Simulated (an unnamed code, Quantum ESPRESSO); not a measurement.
# Li(100), 5 layers: capacitance across a vacuum gap, part 4 of 5

How does the Fermi level of Li(100), 5 layers move as charge is added against a counter-electrode?

Quantum ESPRESSO 7.5; plane-wave DFT, PBE, GBRV ultrasoft pseudopotentials; geometry by the unnamed code with PAW datasets.

So far. Step 8 (SCF with pw.x: charge 0.0731 e): The electrode's potential over the Fermi level goes from 5.173 to 7.615 eV, the far face's from 2.886 to 2.877 eV. Step 8 (SCF with pw.x: charge 0.0731 e): Gauss's law asks for a slope of 180.95 q/A = 1.086 eV/Å in the gap; the run gives 1.085.

## Step 10: Ground state: constant Fermi level -5.5 eV

GC-SCF turns the question round: the Fermi level is set (gcscf_mu, against the electrode) and the charge is found.

mu0.in

```
&control
  prefix = 'mu0'
  outdir = './out'
  pseudo_dir = './pseudo'
  calculation = 'scf'
  tprnfor = .true.
/
&system
  ibrav = 0
  nat = 5
  ntyp = 1
  ecutwfc = 40
  ecutrho = 200
  occupations = 'smearing'
  smearing = 'mv'
  degauss = 0.02
  assume_isolated = 'esm'
  esm_bc = 'bc3'
  lgcscf = .true.
  gcscf_mu = -5.5
  gcscf_conv_thr = 0.001
/
&electrons
  conv_thr = 1e-09
  mixing_beta = 0.2
  electron_maxstep = 160
  mixing_mode = 'TF'
  diagonalization = 'rmm-davidson'
  diago_rmm_conv = .false.
  diago_full_acc = .true.
/
ATOMIC_SPECIES
  Li  6.9400  li_pbe_v1.4.uspp.F.UPF
CELL_PARAMETERS angstrom
  3.49000000000000 0.00000000000000 0.00000000000000
  0.00000000000000 3.49000000000000 0.00000000000000
  0.00000000000000 0.00000000000000 21.98000000000000
ATOMIC_POSITIONS crystal
  Li  0.000000000000 0.000000000000 -0.089283799361
  Li  0.500000000000 0.500000000000 -0.009893444561
  Li  0.000000000000 0.000000000000 0.069496910339
  Li  0.500000000000 0.500000000000 0.145201401682
  Li  -0.000000000000 0.000000000000 0.225771515467
K_POINTS automatic
  8 8 1 0 0 0
```

The run is started by

```bash
OMP_NUM_THREADS=1 mpirun -n 2 pw.x -nk 2 -in mu0.in > mu0.out
```

Output:

```text
[banner, memory and clock lines left out]
Program PWSCF v.7.5 starts
[citation notice left out]

[...]
Message from routine iosys:
[...]
Message from routine setup:
[...]
bravais-lattice index     =            0
     lattice parameter (alat)  =       6.5951  a.u.
     unit-cell volume          =    1806.6546 (a.u.)^3
     number of atoms/cell      =            5
     number of atomic types    =            1
     number of electrons       =        15.00
     number of Kohn-Sham states=           12
     kinetic-energy cutoff     =      40.0000  Ry
     charge density cutoff     =     200.0000  Ry
     scf convergence threshold =      1.0E-09
     mixing beta               =       0.2000
     number of iterations used =            8  TF        mixing
     Exchange-correlation=  SLA  PW   PBX  PBC
                           (   1   4   3   4   0   0   0)

     Effective Screening Medium Method
     Boundary Conditions: Vacuum-Slab-Metal
     total charge in unit cell        =   0.0000
     grid points for fit at edges     =        4

     >>>>> Grand-Canonical SCF is activated <<<<<
     Initial Total Charge  =     0.000000 e
     Target Fermi Energy   =    -5.500000 eV
     Thr. of Fermi Energy  =     0.001000 eV
     Wave-shift of Kerker  =     0.400000 bohr^-1
     Wave-shift of Hartree =     1.500000 bohr^-1
     Mixing Rate of Fermi  =     0.050000

[...]
PseudoPot. # 1 for Li read from file:
     ./pseudo/li_pbe_v1.4.uspp.F.UPF
     Pseudo is Ultrasoft, Zval =  3.0
     Generated by new atomic code, or converted to UPF format
     Using radial grid of  751 points,  5 beta functions with:
                l(1) =   0
                l(2) =   0
                l(3) =   0
                l(4) =   1
                l(5) =   1
     Q(r) pseudized with 10 coefficients,  rinner =    1.150   1.150   1.150

     atomic species   valence    mass     pseudopotential
     Li                3.00     6.94000     Li( 1.00)

      8 Sym. Ops. (no inversion) found

[...]
number of k points=    15  Marzari-Vanderbilt smearing, width (Ry)=  0.0200
[...]
Dense  grid:    86155 G-vectors     FFT dimensions: (  30,  30, 192)

     Smooth grid:    61799 G-vectors     FFT dimensions: (  27,  27, 180)

     Initial potential from superposition of free atoms

     starting charge      12.7463, renormalised to      15.0000

     negative rho (up, down):  1.113E-04 0.000E+00
     Starting wfcs are   25 randomized atomic wfcs

     Self-consistent Calculation

     iteration #  1     ecut=    40.00 Ry     beta= 0.20
     Davidson diagonalization with overlap
     ethr =  1.00E-05,  avg # of iterations = 63.7

     negative rho (up, down):  8.417E-05 0.000E+00

     total energy              =     -72.73402133 Ry
     estimated scf accuracy    <       0.52806534 Ry

     total charge of GC-SCF    =       0.01156349 e
     the Fermi energy          =      -2.78119083 eV
                        (error :       2.71880917 eV)

     iteration #  2     ecut=    40.00 Ry     beta= 0.20
[...]
c_bands:  1 eigenvalues not converged
[...]
negative rho (up, down):  1.606E-04 0.000E+00

[...]
total energy              =     -72.25520278 Ry
     estimated scf accuracy    <       0.34229938 Ry

     total charge of GC-SCF    =       0.04320429 e
     the Fermi energy          =      -4.06690313 eV
                        (error :       1.43309687 eV)

     iteration #  3     ecut=    40.00 Ry     beta= 0.20
     RMM-DIIS diagonalization
[...]
negative rho (up, down):  1.254E-04 0.000E+00

[...]
total energy              =     -72.30853607 Ry
     estimated scf accuracy    <       0.01941420 Ry

     total charge of GC-SCF    =       0.04418166 e
     the Fermi energy          =      -5.79334174 eV
                        (error :       0.29334174 eV)

     iteration #  4     ecut=    40.00 Ry     beta= 0.20
     RMM-DIIS diagonalization
[...]
negative rho (up, down):  9.241E-05 0.000E+00

[...]
total energy              =     -72.30336935 Ry
     estimated scf accuracy    <       0.00827470 Ry

     total charge of GC-SCF    =       0.02583505 e
     the Fermi energy          =      -6.25489062 eV
                        (error :       0.75489062 eV)

     iteration #  5     ecut=    40.00 Ry     beta= 0.20
[...]
negative rho (up, down):  7.093E-05 0.000E+00

[...]
total energy              =     -72.31544578 Ry
     estimated scf accuracy    <       0.00123531 Ry

     total charge of GC-SCF    =       0.02863970 e
     the Fermi energy          =      -4.42275628 eV
                        (error :       1.07724372 eV)

     iteration #  6     ecut=    40.00 Ry     beta= 0.20
     RMM-DIIS diagonalization
[...]
negative rho (up, down):  5.645E-05 0.000E+00

[...]
total energy              =     -72.31320064 Ry
     estimated scf accuracy    <       0.00050638 Ry

     total charge of GC-SCF    =       0.03373885 e
     the Fermi energy          =      -4.92077686 eV
                        (error :       0.57922314 eV)

[...]
iteration # 18     ecut=    40.00 Ry     beta= 0.20
     RMM-DIIS diagonalization
[...]
negative rho (up, down):  1.002E-08 0.000E+00

[...]
total energy              =     -72.31245037 Ry
     estimated scf accuracy    <          8.6E-09 Ry

     total charge of GC-SCF    =       0.04137868 e
     the Fermi energy          =      -5.49754881 eV
                        (error :       0.00245119 eV)

     iteration # 19     ecut=    40.00 Ry     beta= 0.20
     RMM-DIIS diagonalization
     c_bands:  1 eigenvalues not converged
[...]
negative rho (up, down):  1.301E-07 0.000E+00

[...]
total energy              =     -72.31239218 Ry
     estimated scf accuracy    <          5.8E-09 Ry

     total charge of GC-SCF    =       0.04150487 e
     the Fermi energy          =      -5.49859047 eV
                        (error :       0.00140953 eV)

     iteration # 20     ecut=    40.00 Ry     beta= 0.20
[...]
negative rho (up, down):  3.864E-07 0.000E+00

[...]
total energy              =     -72.31238631 Ry
     estimated scf accuracy    <          1.3E-09 Ry

     total charge of GC-SCF    =       0.04152512 e
     the Fermi energy          =      -5.49964975 eV
                        (error :       0.00035025 eV)

     iteration # 21     ecut=    40.00 Ry     beta= 0.20
     RMM-DIIS diagonalization
     c_bands:  1 eigenvalues not converged
     c_bands:  1 eigenvalues not converged
[...]
negative rho (up, down):  1.194E-05 0.000E+00

[...]
End of self-consistent calculation

          k = 0.0000 0.0000 0.0000 (  7723 PWs)   bands (ev):

   -52.9099 -52.8475 -52.1236 -52.0995 -52.0836  -8.8295  -8.0627  -6.8526
    -5.5034  -4.2072  -2.8119  -2.2955

          k = 0.0000 0.1250 0.0000 (  7753 PWs)   bands (ev):

   -52.9098 -52.8473 -52.1230 -52.0995 -52.0837  -8.6843  -7.9166  -6.7057
    -5.3536  -4.0571  -2.6631  -2.1421

[...]
the Fermi energy is    -5.5001 ev

!    total energy              =     -72.31241211 Ry
     estimated scf accuracy    <          8.3E-10 Ry

!    total charge of GC-SCF    =       0.04151701 e
     smearing contrib. (-TS)   =      -0.00157982 Ry
     internal energy E=F+TS    =     -72.31083229 Ry

     The total energy is F=E-TS. E is the sum of the following terms:
     one-electron contribution =   -2027.63246674 Ry
     hartree contribution      =    1004.08716821 Ry
     xc contribution           =     -16.76430442 Ry
     ewald contribution        =     968.01555360 Ry
     pot.stat. contrib. (-muN) =      -0.01678294 Ry

     convergence has been achieved in  21 iterations

     Forces acting on atoms (cartesian axes, Ry/au):

     atom    1 type  1   force =     0.00000000    0.00000000   -0.00057700
     atom    2 type  1   force =     0.00000000    0.00000000    0.00260854
     atom    3 type  1   force =     0.00000000    0.00000000   -0.00153239
     atom    4 type  1   force =     0.00000000    0.00000000   -0.00057267
     atom    5 type  1   force =     0.00000000    0.00000000    0.00053104

     Total force =     0.003177     Total SCF correction =     0.000081

[...]
```

This step gave:

| Property | Result |
| --- | --- |
| Fermi energy | -5.500 eV |
| charge found by GC-SCF | 0.04152 e |
| vacuum line at the lower end of the cell, over the Fermi level | 2.891 eV |
| slope of the potential above | 0.6161 eV/Å |
| vacuum line at the upper end of the cell, over the Fermi level | 5.499 eV |

The potential energy, planar mean oscillates, so the rows of the table below give means over windows of 1.71 Å about each position, cut where the curve ends. Its maxima inside the range that stand out by 2 % of the span (Å: eV): -1.0: 0.597, 0.7: 0.669, 2.4: 0.395, 4.0: 0.700. Its minima: -1.9: -1.22, -0.2: -0.885, 1.6: -0.898, 3.1: -0.893, 5.0: -1.28.

Electrostatic potential energy of an electron; zero at the Fermi level. Potential energy, planar mean against z; means over each step:

z (Å), potential energy, planar mean (eV) and a bar from the least value:
```
   -10.13       2.89 ##################
    -8.43       2.89 ##################
    -6.72       2.89 ##################
    -5.01       2.84 ##################
    -3.30       1.82 ############
    -1.59      -0.36 
     0.12      -0.17 #
     1.83      -0.30 
     3.54      -0.17 #
     5.25      -0.22 #
     6.96       2.81 ##################
     8.67       4.07 #########################
    10.38       5.01 ##############################
```

Gauss's law asks for a slope of 180.95 q/A = 0.617 eV/Å in the gap; the run gives 0.616.

## Step 11: Ground state: constant Fermi level -4.0 eV

mu1.in, as its differences from the input of step 10:

```diff
@@ -1,3 +1,3 @@
 &control
-  prefix = 'mu0'
+  prefix = 'mu1'
   outdir = './out'
@@ -19,3 +19,3 @@
   lgcscf = .true.
-  gcscf_mu = -5.5
+  gcscf_mu = -4.0
   gcscf_conv_thr = 0.001
```

The run is started by

```bash
OMP_NUM_THREADS=1 mpirun -n 2 pw.x -nk 2 -in mu1.in > mu1.out
```

Output:

```text
[banner, memory and clock lines left out]
Program PWSCF v.7.5 starts
[...]
Message from routine iosys:
[...]
Message from routine setup:
[...]
number of electrons       =        15.00
     number of Kohn-Sham states=           12
     kinetic-energy cutoff     =      40.0000  Ry
     charge density cutoff     =     200.0000  Ry
[...]
number of k points=    15  Marzari-Vanderbilt smearing, width (Ry)=  0.0200
[...]
Dense  grid:    86155 G-vectors     FFT dimensions: (  30,  30, 192)
[...]
negative rho (up, down):  1.113E-04 0.000E+00
     Starting wfcs are   25 randomized atomic wfcs
[...]
negative rho (up, down):  8.849E-05 0.000E+00
[...]
estimated scf accuracy    <       0.52861779 Ry
[...]
the Fermi energy          =      -2.70619083 eV
[...]
negative rho (up, down):  1.558E-04 0.000E+00
[...]
estimated scf accuracy    <       0.34323461 Ry
[...]
the Fermi energy          =      -3.38031693 eV
[...]
negative rho (up, down):  1.247E-04 0.000E+00
[...]
estimated scf accuracy    <       0.01473722 Ry
[...]
the Fermi energy          =      -4.00627133 eV
[...]
negative rho (up, down):  1.163E-04 0.000E+00
[...]
estimated scf accuracy    <       0.00782296 Ry
[...]
the Fermi energy          =      -4.45506833 eV
[...]
negative rho (up, down):  9.468E-05 0.000E+00
[...]
estimated scf accuracy    <       0.00046261 Ry
[...]
the Fermi energy          =      -3.56150230 eV
[...]
negative rho (up, down):  7.247E-05 0.000E+00
[...]
estimated scf accuracy    <       0.00030794 Ry
[...]
the Fermi energy          =      -3.77278413 eV
[...]
negative rho (up, down):  5.276E-05 0.000E+00
[...]
estimated scf accuracy    <       0.00007640 Ry
[...]
the Fermi energy          =      -3.91470867 eV
[...]
negative rho (up, down):  3.403E-05 0.000E+00
[...]
estimated scf accuracy    <       0.00001759 Ry
[...]
the Fermi energy          =      -4.00331204 eV
[...]
negative rho (up, down):  1.975E-05 0.000E+00
[...]
estimated scf accuracy    <       0.00000598 Ry
[...]
the Fermi energy          =      -3.96151423 eV
[...]
negative rho (up, down):  1.275E-05 0.000E+00
[...]
estimated scf accuracy    <       0.00000055 Ry
[...]
the Fermi energy          =      -3.97876338 eV
[...]
negative rho (up, down):  8.294E-06 0.000E+00
[...]
estimated scf accuracy    <       0.00000038 Ry
[...]
the Fermi energy          =      -3.99157196 eV
[...]
negative rho (up, down):  2.421E-06 0.000E+00
[...]
estimated scf accuracy    <       0.00000019 Ry
[...]
the Fermi energy          =      -3.98674849 eV
[...]
negative rho (up, down):  1.505E-06 0.000E+00
[...]
estimated scf accuracy    <       0.00000005 Ry
[...]
the Fermi energy          =      -3.99114664 eV
[...]
negative rho (up, down):  2.522E-07 0.000E+00
[...]
estimated scf accuracy    <       0.00000004 Ry
[...]
the Fermi energy          =      -3.99246711 eV
[...]
negative rho (up, down):  1.347E-07 0.000E+00
[...]
estimated scf accuracy    <       0.00000002 Ry
[...]
the Fermi energy          =      -3.99514090 eV
[...]
negative rho (up, down):  1.120E-07 0.000E+00
[...]
estimated scf accuracy    <          5.6E-09 Ry
[...]
the Fermi energy          =      -3.99764704 eV
[...]
negative rho (up, down):  1.284E-07 0.000E+00
[...]
estimated scf accuracy    <          4.2E-09 Ry
[...]
the Fermi energy          =      -3.99888409 eV
[...]
negative rho (up, down):  1.340E-07 0.000E+00
[...]
estimated scf accuracy    <          2.3E-09 Ry
[...]
the Fermi energy          =      -3.99858799 eV
[...]
negative rho (up, down):  1.949E-07 0.000E+00
[...]
estimated scf accuracy    <          1.1E-09 Ry
[...]
the Fermi energy          =      -3.99922565 eV
[...]
negative rho (up, down):  9.111E-06 0.000E+00
[...]
the Fermi energy is    -3.9995 ev
!    total energy              =     -72.30914759 Ry
     estimated scf accuracy    <          7.7E-10 Ry
!    total charge of GC-SCF    =       0.01803758 e
     smearing contrib. (-TS)   =      -0.00165458 Ry
     internal energy E=F+TS    =     -72.30749301 Ry
[...]
one-electron contribution =   -2029.28677243 Ry
     hartree contribution      =    1005.73928510 Ry
     xc contribution           =     -16.77025634 Ry
     ewald contribution        =     968.01555360 Ry
[...]
convergence has been achieved in  20 iterations
[...]
Total force =     0.003218     Total SCF correction =     0.000043
[...]
```

This step gave:

```
Fermi energy                                                   : -3.999 eV
charge found by GC-SCF                                         : 0.01804 e
vacuum line at the lower end of the cell, over the Fermi level : 2.902 eV
slope of the potential above                                   : 0.2679 eV/Å
vacuum line at the upper end of the cell, over the Fermi level : 3.999 eV
```

Gauss's law asks for a slope of 180.95 q/A = 0.268 eV/Å in the gap; the run gives 0.268.

(Continued in part 5 of 5.)

[Logs are printed without paths, hosts, clocks, repeated set-up lines and the standing remarks that a program may print on its own settings, such as how far it seeks lower states.]

[Hosts, paths, dates, database ids (printed as entryN), source tags and the programs' standing remarks are cut or masked in the printed files.]

[Maps of the electrostatic potential energy from the unnamed code leave out the sawtooth potential of an applied field or a dipole correction, so their vacuum need not be flat; planar profiles and work functions include it.]
